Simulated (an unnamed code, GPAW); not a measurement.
# Cutoff, mesh and smearing for 1T-NiO2 bilayer, AA

How do cutoff, mesh, smearing and the dipole layer change the work function of 1T-NiO2 bilayer, AA? Where a layer proves gapped, the work function hangs on where the smearing puts the Fermi level, and the band edges take its place.

Calculated with GPAW 26.7.0 and the unnamed code; unnamed-code plane waves; layer without images along its normal, relaxation of atoms and in-plane cell, with D3(BJ) dispersion, in the first sound run; inputs show where later runs differ.

Most raw output is cut from this account.

## 1. Starting point

The cell holds 6 atoms: 4 O and 2 Ni. Its edges and angles: a = 2.590 Å, b = 2.590 Å, c = 20.880 Å, α = 90.0°, β = 90.0°, γ = 120.0°. Regions: layer 1: 1T-NiO2, 3 atoms (2 O and 1 Ni); layer 2: 1T-NiO2, 3 atoms (2 O and 1 Ni). Vacuum lies along c.

## 2. Relaxing the atoms

The atoms are relaxed first, since the surface dipole, and with it the work function, follows the positions of the outer layers.

The input, input.yaml:

```yaml
crystal:
  lattice:
    - [2.589848, 0.0, 0.0]
    - [-1.294924, 2.2428741599, 0.0]
    - [0.0, 0.0, 20.8796383986]
  atoms:
    - { symbol: O, position: [0.6666666667, 0.3333333333, 0.3352548481] }
    - { symbol: Ni, position: [0.0, 0.0, 0.3829046004] }
    - { symbol: O, position: [0.3333333333, 0.6666666667, 0.4305543529] }
    - { symbol: O, position: [0.6666666667, 0.3333333333, 0.5694456471] }
    - { symbol: Ni, position: [0.0, 0.0, 0.6170953996] }
    - { symbol: O, position: [0.3333333333, 0.6666666667, 0.6647451519] }
  periodic: [true, true, false]
kpoints:
  mp_grid: { grid: [12, 12, 1] }
hamiltonian:
  xc: pbe
  dispersion: d3bj
scf:
  occupations: { method: fermi_dirac, width: 0.05 }
relax:
  f_tol: 0.01
  max_steps: 90
  cell: {}
```

Started as:

```bash
dft run input.yaml --threads 4 --pin off --max-ram 8192MiB --backend cpu --events-out ev --progress --plain --runs-dir out
```

Run time: 24 s. Hardware: 4 threads of Intel Xeon Platinum 8488C (Sapphire Rapids), shared host; peak memory 0.72 GiB; 88 s of CPU time.

This run has no spin polarisation, although Ni can carry a moment.

Step by step:

```csv
step,energy less that of the first step (eV),largest force component (eV/Å),volume (Å³)
1,0.0000,1.3231,218.17
2,-0.7996,0.6931,233.85
3,-1.0834,0.1973,250.05
4,-1.0844,0.1243,249.51
5,-1.0882,0.0055,252.07
6,-1.0880,0.0050,252.25
7*,-1.2209,0.0159,252.25
8,-1.2290,0.0033,256.16
9,-1.2281,0.0022,257.14
10*,-1.2354,0.0022,257.14
11,-1.2353,0.0001,257.25
12*,-1.2354,0.0001,257.25
```

Relaxation steps marked * repeat the geometry before them on a plane-wave basis chosen anew for their cell, so energy and pressure can jump there.

The run keeps the 12 symmetry operations that it works with, so distortions that break them were not tested.

| cell as run | before | after | change |
| --- | --- | --- | --- |
| a (Å) | 2.590 | 2.812 | +8.6 % |
| b (Å) | 2.590 | 2.812 | +8.6 % |

The atoms that moved most (Å, along periodic axes as changes of fractional coordinates times the final cell, across vacuum about the mean position):

| atom | dx | dy | dz | length |
| --- | --- | --- | --- | --- |
| O6 | 0.000 | 0.000 | -0.263 | 0.263 |
| O1 | 0.000 | 0.000 | 0.263 | 0.263 |
| Ni2 | 0.000 | 0.000 | 0.214 | 0.214 |
| Ni5 | 0.000 | 0.000 | -0.214 | 0.214 |
| O3 | 0.000 | 0.000 | 0.161 | 0.161 |
| O4 | 0.000 | 0.000 | -0.161 | 0.161 |

Final coordinates:

```cif
data_structure
_symmetry_space_group_name_H-M 'P 1'
_symmetry_Int_Tables_number 1
_cell_length_a 2.8122
_cell_length_b 2.8122
_cell_length_c 37.5593
_cell_angle_alpha 90.000
_cell_angle_beta 90.000
_cell_angle_gamma 120.000
_cell_volume 257.25
loop_
_atom_site_label
_atom_site_type_symbol
_atom_site_fract_x
_atom_site_fract_y
_atom_site_fract_z
_atom_site_occupancy
O1 O 0.66667 0.33333 0.19337 1
Ni2 Ni 0.00000 0.00000 0.21855 1
O3 O 0.33333 0.66667 0.24363 1
O4 O 0.66667 0.33333 0.31228 1
Ni5 Ni 0.00000 0.00000 0.33736 1
O6 O 0.33333 0.66667 0.36254 1
```

This step gave:

| Quantity | Value |
| --- | --- |
| free energy | -13944.2723 eV |
| gap by band count | 1.069 eV |
| symmetry operations | 12 |

The relaxation lowered the energy of the cell by 1.24 eV.

## 3. The slab's potential

With the geometry fixed, the planar mean of the potential gives the vacuum level on each side.

This step: GPAW, PAW setups; slab in vacuum (GPAW 26.7.0).

The cell differs from the one that the last finished run ended in (c 37.559 → 20.354 Å).

The input, run.py:

```python
import json
import numpy as np
from ase import Atoms
from gpaw import GPAW, PW

slab = Atoms(
    ['O', 'Ni', 'O', 'O', 'Ni', 'O'],
    positions=[
        [1.40612, 0.81182, 7.00000],
        [0.00000, -0.00000, 7.94572],
        [0.00000, 1.62365, 8.88784],
        [1.40612, 0.81182, 11.46605],
        [-0.00000, 0.00000, 12.40816],
        [0.00000, 1.62365, 13.35388]],
    cell=[[2.81224, 0.0, 0.0], [-1.40612, 2.43547, -0.0], [0.0, 0.0, 20.3539]],
    pbc=[True, True, False])

slab.calc = GPAW(mode=PW(500), xc='PBE', kpts={'size': (12, 12, 1), 'gamma': True},
                 occupations={'name': 'fermi-dirac', 'width': 0.05}, nbands='140%',
                 convergence={'density': 1e-05}, maxiter=200,
                 poissonsolver={'dipolelayer': 'xy'},
                 symmetry={'tolerance': 1e-3}, txt='slab.txt')
result = {}
energy = slab.get_potential_energy()
fermi = slab.calc.get_fermi_level()
v = slab.calc.get_electrostatic_potential().mean((0, 1)) - fermi
n = slab.calc.get_pseudo_density().mean((0, 1))
L = slab.cell[2, 2]
z = np.arange(len(v)) * L / len(v)
low, high = slab.positions[:, 2].min(), slab.positions[:, 2].max()
below, above = np.interp([low - 4.8, high + 4.8], z, v)
slopes = [np.interp(x, z, np.gradient(v, z)) for x in (low - 4.8, high + 4.8)]
eps = np.array([[slab.calc.get_eigenvalues(k, s) for k in range(len(slab.calc.get_ibz_k_points()))]
                for s in range(slab.calc.get_number_of_spins())]) - fermi
top, bottom = eps[eps < 0].max(), eps[eps > 0].min()
dipole = slab.get_dipole_moment()[2]
print(f'energy {energy:.4f} eV, Fermi level {fermi:.4f} eV, dipole {dipole:.5f} e A')
print(f'potential 4.8 A off the faces, from the Fermi level: lower {below:.4f} eV, upper {above:.4f} eV')
print(f'slope of the potential there: lower {slopes[0]:.5f}, upper {slopes[1]:.5f} eV/A')
print(f'nearest levels on the mesh: {top:.4f} and {bottom:.4f} eV')
print('magnetic moment', round(slab.get_magnetic_moment(), 3))
result.update(energy=energy, fermi=fermi, dipole=dipole, below=below, above=above, slopes=slopes, edges=[top, bottom],
              z=z.tolist(), v=v.tolist(), n=n.tolist(), positions=slab.positions.tolist(),
              forces=slab.get_forces(apply_constraint=False).tolist(), moments=slab.get_magnetic_moments().tolist())
json.dump(result, open('result.json', 'w'))
```

Started as:

```bash
OMP_NUM_THREADS=1 OPENBLAS_NUM_THREADS=1 python run.py
```

Numbers from this step:

```yaml
dipole_along_the_normal: -2.02e-4 e·Å
levels_nearest_the_fermi_level_on_the_mesh: -0.5510, 0.5406 eV from the Fermi level
upper_work_function: 7.386 eV
lower_work_function: 7.379 eV
upper_ionisation_energy: 7.937 eV
```

The electrostatic potential energy of an electron (without an applied field's), less the Fermi level, planar mean oscillates, so the rows of the table below give means over windows of 0.5 Å about each position, cut where the curve ends. Its maxima inside the range that stand out by 2 % of the span (Å: eV): 7.37: -9.10, 8.53: -9.21, 10.18: 6.85, 11.82: -9.21, 12.99: -9.09. Its minima: 7.08: -12.5, 7.95: -15.5, 8.82: -12.5, 11.53: -12.5, 12.41: -15.5, 13.28: -12.4.

The electrostatic potential energy of an electron (without an applied field's), less the Fermi level, planar mean by z; means over each step:

```csv
z (Å),"electrostatic potential energy of an electron (without an applied field's), less the Fermi level, planar mean (eV)"
0.0,7.38
0.5,7.38
1.0,7.38
1.5,7.38
2.0,7.38
2.5,7.38
3.0,7.38
3.5,7.38
4.0,7.38
4.5,7.37
5.0,7.35
5.5,7.24
6.0,6.54
6.5,1.78
7.0,-10.2
7.5,-10.6
8.0,-14.4
8.5,-10.3
9.0,-8.37
9.5,3.62
10.0,6.64
10.5,6.31
11.0,1.05
11.5,-10.6
12.0,-11.0
12.5,-14.1
13.0,-10.2
13.5,-7.56
14.0,4.17
14.5,6.91
15.0,7.30
15.5,7.37
16.0,7.38
16.5,7.38
17.0,7.38
17.5,7.39
18.0,7.39
18.5,7.39
19.0,7.39
19.5,7.39
20.0,7.39
```

Pseudo valence density, planar mean against z:

z (Å), pseudo valence density, planar mean (e/Å³) and a bar:
```
        4       0.00 
        5       0.00 
        6       0.06 #
        7       1.08 ###########
        8       2.91 ##############################
        9       0.98 ##########
       10       0.05 
       11       0.46 #####
       12       1.42 ###############
       13       1.04 ###########
       14       0.24 ##
       15       0.00 
       16       0.00
```

Force by atom:

```csv
atom,x (eV/Å),y (eV/Å),z (eV/Å),size
O1,0.000,0.000,-0.382,0.382
Ni2,0.000,0.000,-0.071,0.071
O3,0.000,0.000,0.294,0.294
O4,0.000,0.000,-0.294,0.294
Ni5,0.000,0.000,0.071,0.071
O6,0.000,0.000,0.382,0.382
```

The layer is gapped, so the Fermi level lies somewhere inside the gap, set by smearing and numerics, and these work functions are no property of the material; the band edges below the vacuum level are. The potential is flat to 0.001 eV/Å where it is read, so the vacuum is wide enough. The geometry is the other program's minimum (found with a dispersion term); here the largest force on a free atom is 0.38 eV/Å.

## 4. Cutoff 200

The cutoff limits how sharply the smooth valence waves can vary, which tells mostly near the atoms.

Edit run.py of step 3 so:

```diff
@@ -17,3 +17,3 @@
 
-slab.calc = GPAW(mode=PW(500), xc='PBE', kpts={'size': (12, 12, 1), 'gamma': True},
+slab.calc = GPAW(mode=PW(200), xc='PBE', kpts={'size': (12, 12, 1), 'gamma': True},
                  occupations={'name': 'fermi-dirac', 'width': 0.05}, nbands='140%',
```

The run finished. A setting was moved off its sound value on purpose, so it serves as a test and not as the result.

The fault put into the input: a cutoff under that of the base run: the energy of the cell lies 90 eV from the base value, and the gap on the mesh is 0.872 eV against 1.09, and the vacuum potential tilts (ecut = 200).

## 5. Cutoff 300

Edit run.py of step 4 so:

```diff
@@ -17,3 +17,3 @@
 
-slab.calc = GPAW(mode=PW(200), xc='PBE', kpts={'size': (12, 12, 1), 'gamma': True},
+slab.calc = GPAW(mode=PW(300), xc='PBE', kpts={'size': (12, 12, 1), 'gamma': True},
                  occupations={'name': 'fermi-dirac', 'width': 0.05}, nbands='140%',
```

The run finished. A setting was moved off its sound value on purpose, so it serves as a test and not as the result.

The fault put into the input: a cutoff under that of the base run: the energy of the cell lies 26 eV from the base value, and the gap on the mesh is 0.996 eV against 1.09 (ecut = 300).

The two runs compared:

| quantity | this run | sound run | difference |
| --- | --- | --- | --- |
| upper work function (eV) | 7.1739 | 7.3859 | -0.212 |
| lower work function (eV) | 7.1671 | 7.3792 | -0.212 |
| upper ionisation energy (eV) | 7.6804 | 7.9369 | -0.257 |

The two runs differ clearly in the upper ionisation energy: 7.68 eV against 7.94 eV.

## 6. Cutoff 700: ecut = 700

Edit run.py of step 5 so:

```diff
@@ -17,3 +17,3 @@
 
-slab.calc = GPAW(mode=PW(300), xc='PBE', kpts={'size': (12, 12, 1), 'gamma': True},
+slab.calc = GPAW(mode=PW(700), xc='PBE', kpts={'size': (12, 12, 1), 'gamma': True},
                  occupations={'name': 'fermi-dirac', 'width': 0.05}, nbands='140%',
```

Numbers from this step:

| Quantity | Value |
| --- | --- |
| dipole along the normal | -2.01e-4 e·Å |
| levels nearest the Fermi level on the mesh | -0.5541, 0.5442 eV from the Fermi level |
| lower work function | 7.380 eV |
| upper ionisation energy | 7.941 eV |

The electrostatic potential energy of an electron (without an applied field's), less the Fermi level, planar mean oscillates, so the rows of the table below give means over windows of 0.5 Å about each position, cut where the curve ends. Its maxima inside the range that stand out by 2 % of the span (Å: eV): 7.41: -9.09, 8.47: -9.22, 10.18: 6.85, 11.89: -9.22, 12.95: -9.08. Its minima: 7.08: -12.4, 7.98: -15.4, 8.87: -12.4, 11.48: -12.4, 12.38: -15.4, 13.27: -12.4.

Table of electrostatic potential energy of an electron (without an applied field's), less the Fermi level, planar mean by z; means over each step:

```csv
z (Å),"electrostatic potential energy of an electron (without an applied field's), less the Fermi level, planar mean (eV)"
0.0,7.38
0.5,7.38
1.0,7.38
1.5,7.38
2.0,7.38
2.5,7.38
3.0,7.38
3.5,7.38
4.0,7.38
4.5,7.37
5.0,7.36
5.5,7.25
6.0,6.56
6.5,1.86
7.0,-10.3
7.5,-10.6
8.0,-14.4
8.5,-10.3
9.0,-8.39
9.5,3.66
10.0,6.65
10.5,6.32
11.0,1.05
11.5,-10.6
12.0,-10.9
12.5,-14.2
13.0,-10.2
13.5,-7.57
14.0,4.20
14.5,6.91
15.0,7.31
15.5,7.37
16.0,7.38
16.5,7.38
17.0,7.39
17.5,7.39
18.0,7.39
18.5,7.39
19.0,7.39
19.5,7.39
20.0,7.39
```

Pseudo valence density, planar mean against z:

| z (Å) | pseudo valence density, planar mean (e/Å³) |
| --- | --- |
| 4.5 | 2.3e-4 |
| 5.0 | 0.00133 |
| 5.5 | 0.00828 |
| 6.0 | 0.0572 |
| 6.5 | 0.399 |
| 7.0 | 1.09 |
| 7.5 | 1.28 |
| 8.0 | 2.97 |
| 8.5 | 1.09 |
| 9.0 | 0.998 |
| 9.5 | 0.272 |
| 10.0 | 0.0471 |
| 10.5 | 0.0729 |
| 11.0 | 0.456 |
| 11.5 | 1.08 |
| 12.0 | 1.44 |
| 12.5 | 2.84 |
| 13.0 | 1.06 |
| 13.5 | 0.963 |
| 14.0 | 0.229 |
| 14.5 | 0.0317 |
| 15.0 | 0.00475 |
| 15.5 | 7.8e-4 |
| 16.0 | 1.4e-4 |

Force by atom:

| atom | x (eV/Å) | y (eV/Å) | z (eV/Å) | size |
| --- | --- | --- | --- | --- |
| O1 | 0.000 | 0.000 | -0.319 | 0.319 |
| Ni2 | 0.000 | 0.000 | -0.070 | 0.070 |
| O3 | 0.000 | 0.000 | 0.263 | 0.263 |
| O4 | 0.000 | 0.000 | -0.263 | 0.263 |
| Ni5 | 0.000 | 0.000 | 0.070 | 0.070 |
| O6 | 0.000 | 0.000 | 0.319 | 0.319 |

The highest filled level lies 0.554 eV under the Fermi level, so the ionisation energy from the upper face is 7.386 + 0.554 = 7.941 eV, against 7.937 eV in the base run.

## 7. K mesh 4×4

The mesh in the plane samples the bands: a metal's Fermi level needs it dense, and band edges must lie on it.

Edit run.py of step 6 so:

```diff
@@ -17,3 +17,3 @@
 
-slab.calc = GPAW(mode=PW(700), xc='PBE', kpts={'size': (12, 12, 1), 'gamma': True},
+slab.calc = GPAW(mode=PW(500), xc='PBE', kpts={'size': (4, 4, 1), 'gamma': True},
                  occupations={'name': 'fermi-dirac', 'width': 0.05}, nbands='140%',
```

The run finished with changed settings (kpts = [4, 4]); it serves as a test.

The two runs compared:

```csv
quantity,this run,sound run,difference
upper work function (eV),7.4766,7.3859,0.0907
lower work function (eV),7.4699,7.3792,0.0907
upper ionisation energy (eV),8.0388,7.9369,0.102
```

The two runs differ clearly in the upper ionisation energy: 8.04 eV against 7.94 eV.

## 8. K mesh 7×7

Edit run.py of step 7 so:

```diff
@@ -17,3 +17,3 @@
 
-slab.calc = GPAW(mode=PW(500), xc='PBE', kpts={'size': (4, 4, 1), 'gamma': True},
+slab.calc = GPAW(mode=PW(500), xc='PBE', kpts={'size': (7, 7, 1), 'gamma': True},
                  occupations={'name': 'fermi-dirac', 'width': 0.05}, nbands='140%',
```

The run finished with changed settings (kpts = [7, 7]); it serves as a test.

Side by side:

```csv
quantity,this run,sound run,difference
upper work function (eV),7.4016,7.3859,0.0156
lower work function (eV),7.3949,7.3792,0.0156
upper ionisation energy (eV),7.9364,7.9369,-5.7e-4
```

## 9. K mesh 18×18: kpts = [18, 18]

Edit run.py of step 8 so:

```diff
@@ -17,3 +17,3 @@
 
-slab.calc = GPAW(mode=PW(500), xc='PBE', kpts={'size': (7, 7, 1), 'gamma': True},
+slab.calc = GPAW(mode=PW(500), xc='PBE', kpts={'size': (18, 18, 1), 'gamma': True},
                  occupations={'name': 'fermi-dirac', 'width': 0.05}, nbands='140%',
```

This step gave:

```
dipole along the normal                    : -2.02e-4 e·Å
levels nearest the Fermi level on the mesh : -0.5503, 0.5145 eV from the Fermi level
upper work function                        : 7.387 eV
upper ionisation energy                    : 7.937 eV
```

The electrostatic potential energy of an electron (without an applied field's), less the Fermi level, planar mean oscillates, so the rows of the table below give means over windows of 1 Å about each position, cut where the curve ends. Its maxima inside the range that stand out by 2 % of the span (Å: eV): 7.4: -9.09, 8.5: -9.21, 10.2: 6.85, 11.8: -9.21, 13.0: -9.09. Its minima: 7.1: -12.4, 7.9: -15.5, 8.8: -12.5, 11.5: -12.5, 12.4: -15.5, 13.3: -12.4.

Electrostatic potential energy of an electron (without an applied field's), less the Fermi level, planar mean against z; means over each step:

| z (Å) | electrostatic potential energy of an electron (without an applied field's), less the Fermi level, planar mean (eV) |
| --- | --- |
| 0 | 7.38 |
| 1 | 7.38 |
| 2 | 7.38 |
| 3 | 7.38 |
| 4 | 7.38 |
| 5 | 7.34 |
| 6 | 6.14 |
| 7 | -7.66 |
| 8 | -12.6 |
| 9 | -6.27 |
| 10 | 6.32 |
| 11 | -0.465 |
| 12 | -12.1 |
| 13 | -11.2 |
| 14 | 2.76 |
| 15 | 7.27 |
| 16 | 7.38 |
| 17 | 7.39 |
| 18 | 7.39 |
| 19 | 7.39 |
| 20 | 7.39 |

The highest filled level lies 0.550 eV under the Fermi level, so the ionisation energy from the upper face is 7.387 + 0.550 = 7.937 eV, against 7.937 eV in the base run.

## 10. Scheme Marzari-Vanderbilt, smearing 0.2

Smearing changes the occupations near the Fermi level, and with them the level itself. Smearing helps the SCF of a metal converge, but it blurs occupations at band edges near the Fermi level.

Edit run.py of step 9 so:

```diff
@@ -17,4 +17,4 @@
 
-slab.calc = GPAW(mode=PW(500), xc='PBE', kpts={'size': (18, 18, 1), 'gamma': True},
-                 occupations={'name': 'fermi-dirac', 'width': 0.05}, nbands='140%',
+slab.calc = GPAW(mode=PW(500), xc='PBE', kpts={'size': (12, 12, 1), 'gamma': True},
+                 occupations={'name': 'marzari-vanderbilt', 'width': 0.2}, nbands='140%',
                  convergence={'density': 1e-05}, maxiter=200,
```

This step gave:

* levels nearest the Fermi level on the mesh: -0.08020, 1.016 eV from the Fermi level
* upper work function: 7.870 eV
* lower work function: 7.864 eV

The highest filled level lies 0.0802 eV under the Fermi level, so the ionisation energy from the upper face is 7.870 + 0.0802 = 7.951 eV, against 7.937 eV in the base run.

## 11. Result by level

Results by setting:

```csv
no.,run,upper work function (eV),lower work function (eV)
1,pw,7.386,7.379
2,cutoff 700,7.386,7.380
3,k mesh 18×18,7.387,7.380
4,"scheme Marzari-Vanderbilt, smearing 0.2",7.870,7.864
```

[end of part 1 of 2]

[Logs are printed without paths, hosts, clocks, repeated set-up lines and the standing remarks that a program may print on its own settings, such as how far it seeks lower states.]

[Hosts, paths, dates, database ids (printed as entryN), source tags and the programs' standing remarks are cut or masked in the printed files.]
